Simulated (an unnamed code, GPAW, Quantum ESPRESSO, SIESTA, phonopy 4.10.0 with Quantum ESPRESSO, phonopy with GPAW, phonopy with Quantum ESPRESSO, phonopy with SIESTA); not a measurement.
**MgBe (Pm-3m): phonons from several programs**

Aim: the phonons of MgBe (Pm-3m) from the forces of several programs and bases.

Calculated with Quantum ESPRESSO 7.5; DFT LDA, plane waves, GBRV ultrasoft pseudopotentials (first level).

The structure was built from a prototype and need not be the compound's stable phase.

**1. Set-up**

It takes space group Pm-3m (No. 221, cubic). The conventional cell has a = 3.088 Å, b = 3.088 Å, c = 3.088 Å, α = 90.00°, β = 90.00°, γ = 90.00°. Nearest to Be lie 8 Mg at 2.67 Å. Nearest to Mg lie 8 Be at 2.67 Å. Farther neighbours are not listed.

**2. A probe with smearing**

A cheap run with smearing and empty bands tells whether the crystal has a gap, which sets the smearing width and the k meshes later on.

This step: DFT PBEsol, scalar-relativistic, plane waves, PAW; PAW set soft_1 (unnamed code).

Input file input.yaml:

```yaml
crystal:
  lattice:
    - [3.08812662, 0.0, 0.0]
    - [0.0, 3.08812662, 0.0]
    - [0.0, 0.0, 3.08812662]
  atoms:
    - { symbol: Be, position: [0.0, 0.0, 0.0] }
    - { symbol: Mg, position: [0.5, 0.5, 0.5] }
kpoints:
  mp_grid: { grid: [6, 6, 6] }
hamiltonian:
  xc: pbesol
  pseudopotentials: { kind: paw, paw: { folder: soft_1 }, xc_functional: pbe }
scf:
  occupations: { method: gaussian, width: 0.1 }
output:
  forces: true
  stress: true
  eigenvalues: true
```

Command:

```sh
$ dft run input.yaml --threads 4 --pin off --max-ram 9216MiB --backend cpu --events-out ev --progress --plain --runs-dir out
```

Numbers of over 12 decimals in the logs are rounded to 6 here.

Log:

```text
Engine: dft, aarch64-unknown-linux-gnu
Pseudopotentials: kind: paw
Pseudopotential: Be, paw, valence charge 2, recommended cutoff 420 eV (normal), soft_1/Be.paw
Pseudopotential: Mg, paw, valence charge 10, recommended cutoff 420 eV (normal), soft_1/Mg.paw
Functional definition: PBEsol
  exchange = pbesol_x
  correlation = pbesol_c
Crystal: 2 atoms, lattice volume = 29.450 Å³
Basis set: ecut = 420 eV, 587 PW (Γ), exchange–correlation on 48×48×48 points (8 copies of the dense FFT grid, shifted against one another)
Bands: 10, of which v1, the nominal top of the filled ones, is band 6 counted from 1 (5 counted from 0)
Symmetry: 48 space group operations
Space group: Pm-3m (ITA 221), of the structure as read, at distance tolerance 3.1e-5 Å
k-points: 20 of 216
Non-local potential: Be, projectors of the file, l = 0: 2, l = 1: 2, l = 2: 1
Non-local potential: Mg, projectors of the file, l = 0: 3, l = 1: 2, l = 2: 1
[...]
E_smearing   = -0.004535  (= −TS)
  E_closure    = 0.000000  (closes the sum)
  Σ components = -2001.646172   (vs F -2001.646172, Δ=0.00e0)
--- Forces (eV/Å), atoms counted from 1 ---
  atom   1  Be    -0.00000000     0.00000000     0.00000000
  atom   2  Mg     0.00000000     0.00000000     0.00000000
  max |Σ_I F_I| component: 3.12e-29 eV/Å
--- Stress (GPa, compression-positive) ---
       -1.569250      -0.000000       0.000000
       -0.000000      -1.569250       0.000000
        0.000000       0.000000      -1.569250
  P = ⅓ Tr σ = -1.5693 GPa (-15.693 kbar)
--- Band table (eV; the first three rows and the last of 20) ---
  k-point 0: bands = ["-68.6140", "-35.5448", "-35.5448", "-35.5448", "-1.8881", "10.4542", "10.4542", "10.4542", "12.6504", "12.6504"]
  k-point 1: bands = ["-68.6136", "-35.5515", "-35.5443", "-35.5443", "-1.4883", "7.5561", "10.7607", "10.7607", "13.0786", "15.3419"]
  k-point 2: bands = ["-68.6128", "-35.5648", "-35.5431", "-35.5431", "-0.3009", "4.2928", "11.5580", "11.5580", "14.3464", "17.1383"]
  k-point 19: bands = ["-68.6091", "-35.5657", "-35.5657", "-35.5657", "6.7277", "6.7277", "6.7277", "9.5045", "9.5045", "9.5045"]
[key lines of the parts left out:]
SCF converged after 6 iterations
Free energy (F): -2001.646172 eV
Fermi energy:    6.636126 eV
```

It took 0.92 s on 4 threads of Arm Neoverse V1, shared host; peak memory 0.25 GiB.

Worked out from the results:

* pressure: -1.569 GPa
* volume per atom: 14.72 Å³
* gap on the k-mesh: 0 eV

No gap opens on this mesh, so smearing is kept; the start stands at -1.6 GPa.

**3. The level's own cell, Quantum ESPRESSO LDA**

A level has its own equilibrium cell, which is sought here; levels that aren't relaxed below take the first one's cell. Plane waves with GBRV ultrasoft potentials: the basis doesn't move with the atoms and converges with the cutoff.

This step: DFT LDA, plane waves, GBRV ultrasoft pseudopotentials (Quantum ESPRESSO 7.5).

Input file relax.py:

```python
import os
import numpy as np
from ase.io import read, write
from ase.calculators.espresso import Espresso, EspressoProfile
from ase.constraints import FixSymmetry
from ase.optimize import BFGS
from ase.filters import FrechetCellFilter

def calculator(label):
    return Espresso(profile=EspressoProfile(command='mpirun -n 4 pw.x -nk 4', pseudo_dir=os.path.abspath('pseudo')), directory=label,
                    pseudopotentials={'Be': 'Be.upf', 'Mg': 'Mg.upf'}, kpts=(14, 14, 14),
                    input_data=dict(ecutwfc=61.0, ecutrho=366.0, occupations='smearing', smearing='fd', degauss=0.00735, conv_thr=1e-10,
                                    mixing_beta=0.7, electron_maxstep=200, tprnfor=True, tstress=True))

atoms = read('POSCAR')
atoms.set_constraint(FixSymmetry(atoms, symprec=1e-3))
atoms.calc = calculator('relax')
opt = BFGS(FrechetCellFilter(atoms), trajectory='relax.traj')
if not opt.run(fmax=0.002, steps=80):
    raise RuntimeError('relaxation not converged')
print('cell', atoms.cell.cellpar().round(4), 'volume per atom', round(atoms.get_volume() / len(atoms), 4))
```

Input file POSCAR:

```
Be Mg
 1.0000000000000000
     3.0881266200000002    0.0000000000000000    0.0000000000000000
     0.0000000000000000    3.0881266200000002    0.0000000000000000
     0.0000000000000000    0.0000000000000000    3.0881266200000002
 Be  Mg 
   1   1
Direct
  0.0000000000000000  0.0000000000000000  0.0000000000000000
  0.5000000000000000  0.5000000000000000  0.5000000000000000
```

Command:

```sh
$ python relax.py
```

Log:

```text
[clock times left out]
Step          Energy          fmax
BFGS:    0    -2081.632404        0.318839
BFGS:    1    -2081.636504        0.282843
BFGS:    2    -2081.650903        0.015157
BFGS:    3    -2081.650947        0.000676
cell [ 3.0292  3.0292  3.0292 90.     90.     90.    ] volume per atom 13.8982
```

The steps of the relaxation:

```csv
step,energy less that of the first step (eV),volume (Å³)
1,0.0000,29.45
2,-0.0041,29.25
3,-0.0185,27.72
4,-0.0185,27.80
```

```csv
"conventional cell, symmetrised",before,after,change
a (Å),3.088,3.029,-1.9 %
b (Å),3.088,3.029,-1.9 %
c (Å),3.088,3.029,-1.9 %
volume (Å³/atom),14.72,13.90,-5.6 %
```

Final coordinates:

```cif
data_structure
_symmetry_space_group_name_H-M 'P 1'
_symmetry_Int_Tables_number 1
_cell_length_a 3.0292
_cell_length_b 3.0292
_cell_length_c 3.0292
_cell_angle_alpha 90.000
_cell_angle_beta 90.000
_cell_angle_gamma 90.000
_cell_volume 27.80
loop_
_atom_site_label
_atom_site_type_symbol
_atom_site_fract_x
_atom_site_fract_y
_atom_site_fract_z
_atom_site_occupancy
Be1 Be 0.00000 0.00000 0.00000 1
Mg2 Mg 0.50000 0.50000 0.50000 1
```

Worked out from the results:

- volume per atom: 13.90 Å³

The cutoff is raised for this step, since the stress converges more slowly than the forces and a low one would shrink the cell.

**4. Forces on displaced supercells, Quantum ESPRESSO LDA (own cell)**

Moving one atom of a 2×2×2 supercell by 0.02 Å and reading all forces gives a row of force constants; symmetry keeps the number of cells small.

Input file forces.py:

```python
import os
import numpy as np
from ase.io import read, write
from ase.calculators.espresso import Espresso, EspressoProfile
from glob import glob

def calculator(label):
    return Espresso(profile=EspressoProfile(command='mpirun -n 4 pw.x -nk 4', pseudo_dir=os.path.abspath('pseudo')), directory=label,
                    pseudopotentials={'Be': 'Be.upf', 'Mg': 'Mg.upf'}, kpts=(6, 6, 6),
                    input_data=dict(ecutwfc=45.0, ecutrho=270.0, occupations='smearing', smearing='fd', degauss=0.00735, conv_thr=1e-10,
                                    mixing_beta=0.7, electron_maxstep=200, tprnfor=True, tstress=False))

forces = []
for name in sorted(glob('POSCAR-*')):
    atoms = read(name, format='vasp')
    atoms.calc = calculator(name.replace('POSCAR', 'disp'))
    forces.append(atoms.get_forces())
    print(name, 'energy', round(atoms.get_potential_energy(), 6), 'eV  largest force', round(float(abs(forces[-1]).max()), 5), 'eV/A', flush=True)
np.save('forces.npy', np.array(forces))
```

Input file POSCAR:

```
Be Mg
 1.0000000000000000
     3.0292105999999976    0.0000000000000000    0.0000000000000000
     0.0000000000000000    3.0292105999999976    0.0000000000000000
     0.0000000000000000    0.0000000000000000    3.0292105999999976
 Be  Mg 
   1   1
Direct
  0.0000000000000000  0.0000000000000000  0.0000000000000000
  0.5000000000000000  0.5000000000000000  0.5000000000000000
```

Input file displace.py:

```python
import phonopy
from phonopy.interface.calculator import read_crystal_structure, write_supercells_with_displacements

cell, info = read_crystal_structure('POSCAR', interface_mode='vasp')
ph = phonopy.Phonopy(cell, supercell_matrix=[2, 2, 2], primitive_matrix='P')
ph.generate_displacements(distance=0.02)
write_supercells_with_displacements('vasp', ph.supercell, ph.supercells_with_displacements)
ph.save('phonopy_disp.yaml')
print(len(ph.supercells_with_displacements), 'displaced supercells of', len(ph.supercell), 'atoms')
```

Command:

```sh
$ python displace.py
$ python forces.py
```

Log:

```text
POSCAR-001 energy -16653.209278 eV  largest force 0.06424 eV/A
POSCAR-002 energy -16653.208704 eV  largest force 0.11647 eV/A
```

The largest force components lie between 0.064 and 0.12 eV/Å. The forces are taken at 45 Ry, well under the cutoff of the relaxation, so they carry a larger basis error.

**5. From forces to phonons, Quantum ESPRESSO LDA (own cell)**

Forces over shifts give the constants, symmetry fills in the rest, and the drift of the forces is removed so that the acoustic modes vanish at Γ. Only wavevectors that fit the supercell are exact.

Input file phonons.py:

```python
import numpy as np
import phonopy

ph = phonopy.load('phonopy_disp.yaml', produce_fc=False, is_nac=False)
f = np.load('forces.npy')
ph.forces = f - f.mean(axis=1, keepdims=True)
ph.produce_force_constants()
ph.symmetrize_force_constants()
ph.run_mesh([2, 2, 2], is_gamma_center=True)
for q, w, x in zip(ph.mesh.qpoints, ph.mesh.weights, ph.mesh.frequencies):
    print('q', np.round(q, 4), 'weight', w, 'THz', np.round(x, 3))
ph.run_mesh([15, 15, 15], is_gamma_center=True)
ph.run_thermal_properties(temperatures=[100, 300], cutoff_frequency=0.05)
for t, F, S, C in zip(*ph.thermal_properties.thermal_properties):
    print(f'T {t:.0f} K  F {F:.3f} kJ/mol  S {S:.3f} J/K/mol  Cv {C:.3f} J/K/mol')
```

Command:

```sh
$ python phonons.py
```

Log:

```text
q [0. 0. 0.] weight 1 THz [-0.     0.     0.    12.298 12.298 12.298]
q [-0.5  0.   0. ] weight 3 THz [ 6.095  6.365  6.365  8.729 11.396 11.396]
q [-0.5 -0.5  0. ] weight 3 THz [-3.534 -3.534  6.404 11.429 11.429 13.317]
q [-0.5 -0.5 -0.5] weight 1 THz [5.617 5.617 5.617 8.595 8.595 8.595]
T 100 K  F 8.778 kJ/mol  S 11.339 J/K/mol  Cv 17.683 J/K/mol
T 300 K  F 3.009 kJ/mol  S 44.537 J/K/mol  Cv 40.325 J/K/mol
```

Worked out from the results:

* share of modes beyond 3i cm⁻¹ on the dense interpolated mesh: 0.0574
* lowest frequency on the path: -117.9 cm⁻¹
* highest optical zone-centre mode (no LO-TO term): 410.2 cm⁻¹
* lowest optical zone-centre mode: 410.2 cm⁻¹
* lowest mode on the q mesh (acoustic ones at the zone centre apart): -117.9 cm⁻¹

No LO-TO term; unit eigenvectors of the mass-weighted matrix. The modes at Γ (shares of kinetic energy by element, %):

```csv
mode,frequency (cm⁻¹),symmetry,Be %,Mg %
1,0.0,T1u,27,73
2,0.0,T1u,27,73
3,0.0,T1u,27,73
4,410.2,T1u,73,27
5,410.2,T1u,73,27
6,410.2,T1u,73,27
```

Displacements in mode 4 (410.2 cm⁻¹), the largest set to 1:
```
Be1  0.00  0.00  1.00
Mg2  0.00  0.00 -0.37
```

Frequencies (cm⁻¹) at each irreducible wavevector; negative means imaginary. Frequencies by wavevector:

```csv
q (fractions),star,mode 1,mode 2,mode 3,mode 4,mode 5,mode 6
0 0 0,1,0,0,0,410.2,410.2,410.2
-0.5 0 0,3,203.3,212.3,212.3,291.2,380.1,380.1
-0.5 -0.5 0,3,-117.9,-117.9,213.6,381.2,381.2,444.2
-0.5 -0.5 -0.5,1,187.4,187.4,187.4,286.7,286.7,286.7
```

Phonopy, no LO-TO term. The phonon branches at the labelled points (cm⁻¹):

```csv
point,branch 1,branch 2,branch 3,branch 4,branch 5,branch 6
Γ,0,0,0,410,410,410
halfway,142,144,144,356,398,398
X,203,212,212,291,380,380
halfway,-32,189,213,332,380,413
M,-118,-118,214,381,381,444
halfway,16,183,256,297,392,405
Γ,0,0,0,410,410,410
halfway,158,158,221,336,370,370
R,187,187,187,287,287,287
halfway,-49,200,255,325,330,388
X,203,212,212,291,380,380
jump to R,187,187,187,287,287,287
halfway,59,59,253,341,348,348
M,-118,-118,214,381,381,444
```

The phonon branches as a text plot (rows in cm⁻¹):

```
    432 |           *******                                    **
    409 |****      *       ***********                *
    386 |  * ***************** **   * **           *** ***    ***
    362 |   *        *   **   *      *  **        *   *       *
    339 |    *      *      *          ******     * ***      **
    315 |     *    *        **             ***  *** ***    **
    292 |      **                           *****  *    ***
    269 |        **                              ***   *   **
    245 |        *                     *         *  *** *  * **
    222 |      ************ **        * *       *    * ***     **
    198 |     ***          ** *          *******    *    **
    175 |     *            *         *   *    * ****    * *
    151 |   **   *  *        * *        * ****  *          *
    128 |         *       *   *     *  *         *     *
    105 |  *         *         **     *                     *
     81 |                       *    *            *
     58 | *        *             * **                        *
     34 |*                   ***** *               *  *
     11 |                        **
    -13 |
    -36 |                *  *                        *
    -59 |                  *                        *
    -83 |           ***   *                                   *
   -106 |             ****                                     **
         Γ      X      M          Γ            R        X|R     M
```

The phonon density of states has structure finer than the step of the table below, so its rows give means over 20 cm⁻¹, whole bins alone (the curve runs from -126 to 467 cm⁻¹). Peaks (cm⁻¹: height): Be 164.5: 0.00517, 399.5: 0.0354; Mg 89.9: 0.00538, 216.7: 0.0197, 332.4: 0.0110, 380.9: 0.0141.

Phonopy on the run's constants, 19x19x19 mesh, Gaussian sigma 4.2 cm-1. The phonon density of states by wavenumber; means over each step; values in 1/cm⁻¹/cell:

```csv
wavenumber (cm⁻¹),Be,Mg
-100,0.00160,9.9e-4
-80,0.00247,0.00159
-60,0.00193,0.00135
-40,0.00257,0.00183
-20,0.00115,8.3e-4
0,1.5e-4,1.7e-4
20,4.2e-4,4.1e-4
40,0.00250,0.00275
60,0.00404,0.00429
80,0.00438,0.00499
100,0.00420,0.00463
120,0.00344,0.00378
140,0.00406,0.00452
160,0.00387,0.00551
180,0.00402,0.00788
200,0.00295,0.0112
220,0.00281,0.0179
240,0.00311,0.0159
260,0.00119,0.00783
280,0.00188,0.00294
300,0.00619,0.00434
320,0.0106,0.00779
340,0.00983,0.00891
360,0.0108,0.00794
380,0.0232,0.0118
400,0.0279,0.00723
420,0.00671,4.3e-4
440,0.00160,5.1e-6
```

The thermal lines of the log leave the imaginary modes out and are not taken as results.

The lowest mode on the 2×2×2 mesh, acoustic ones at Γ apart, is imaginary, 118i cm⁻¹.

**6. Relaxing the cell, GPAW LDA**

A level has its own equilibrium cell, which is sought here; levels that aren't relaxed below take the first one's cell. Plane waves don't move with the atoms and converge with the cutoff; the PAW setups add fixed atomic parts.

This step: DFT LDA, scalar-relativistic, plane waves, GPAW PAW setups (GPAW 26.7.0).

Input file relax.py:

```python
import os
import numpy as np
from ase.io import read, write
from gpaw import GPAW, PW, FermiDirac
from ase.constraints import FixSymmetry
from ase.optimize import BFGS
from ase.filters import FrechetCellFilter

def calculator(label):
    return GPAW(mode=PW(850), xc='LDA', kpts={'size': (14, 14, 14), 'gamma': True}, occupations=FermiDirac(0.1),
                convergence={'forces': 1e-4, 'density': 1e-7}, maxiter=200, txt=label + '.txt')

atoms = read('POSCAR')
atoms.set_constraint(FixSymmetry(atoms, symprec=1e-3))
atoms.calc = calculator('relax')
opt = BFGS(FrechetCellFilter(atoms), trajectory='relax.traj')
if not opt.run(fmax=0.002, steps=80):
    raise RuntimeError('relaxation not converged')
print('cell', atoms.cell.cellpar().round(4), 'volume per atom', round(atoms.get_volume() / len(atoms), 4))
```

POSCAR is that of step 4.

Command:

```sh
$ mpirun -n 4 gpaw python relax.py
```

Log:

```text
[clock times left out]
Step          Energy          fmax
BFGS:    0       -5.327696        0.010534
BFGS:    1       -5.327700        0.009224
BFGS:    2       -5.327716        0.000012
cell [ 3.031  3.031  3.031 90.    90.    90.   ] volume per atom 13.9234
cell [ 3.031  3.031  3.031 90.    90.    90.   ] volume per atom 13.9234
cell [ 3.031  3.031  3.031 90.    90.    90.   ] volume per atom 13.9234
cell [ 3.031  3.031  3.031 90.    90.    90.   ] volume per atom 13.9234
```

Little changed from the start: no atom moved by 0.005 Å and no cell edge by 0.1 %.

Worked out from the results:

```
volume per atom : 13.92 Å³
```

Its volume is 0.2 % above that of the first level. The cutoff is raised for this step, since the stress converges more slowly than the forces and a low one would shrink the cell.

**7. Displaced cells, GPAW LDA (own cell)**

Input file forces.py:

```python
import os
import numpy as np
from ase.io import read, write
from gpaw import GPAW, PW, FermiDirac
from glob import glob
from ase.parallel import parprint, world

def calculator(label):
    return GPAW(mode=PW(650), xc='LDA', kpts={'size': (6, 6, 6), 'gamma': True}, occupations=FermiDirac(0.1),
                convergence={'forces': 1e-4, 'density': 1e-7}, maxiter=200, txt=label + '.txt')

forces = []
for name in sorted(glob('POSCAR-*')):
    atoms = read(name, format='vasp')
    atoms.calc = calculator(name.replace('POSCAR', 'disp'))
    forces.append(atoms.get_forces())
    parprint(name, 'energy', round(atoms.get_potential_energy(), 6), 'eV  largest force', round(float(abs(forces[-1]).max()), 5), 'eV/A', flush=True)
if world.rank == 0:
    np.save('forces.npy', np.array(forces))
```

Input file POSCAR:

```
Be Mg
 1.0000000000000000
     3.0310432999999981    0.0000000000000000    0.0000000000000000
     0.0000000000000000    3.0310432999999981    0.0000000000000000
     0.0000000000000000    0.0000000000000000    3.0310432999999981
 Be  Mg 
   1   1
Direct
  0.0000000000000000  0.0000000000000000  0.0000000000000000
  0.4999999999999999  0.4999999999999999  0.4999999999999999
```

displace.py is that of step 4.

Command:

```sh
$ python displace.py
$ mpirun -n 4 gpaw python forces.py
```

Log:

```text
POSCAR-001 energy -42.56432 eV  largest force 0.06395 eV/A
POSCAR-002 energy -42.563801 eV  largest force 0.1157 eV/A
```

Numbers from this step:

* net force left over, by displaced cell: 0, 0 eV/Å

The largest force components lie between 0.064 and 0.12 eV/Å. The forces are taken at 650 eV, well under the cutoff of the relaxation, so they carry a larger basis error.

[end of part 1 of 3]

[Host names and launcher messages were left out of these logs when they were recorded.]

[Logs are printed without paths, hosts, clocks, repeated set-up lines and the standing remarks that a program may print on its own settings, such as how far it seeks lower states.]

[Hosts, paths, dates, database ids (printed as entryN), source tags and the programs' standing remarks are cut or masked in the printed files.]
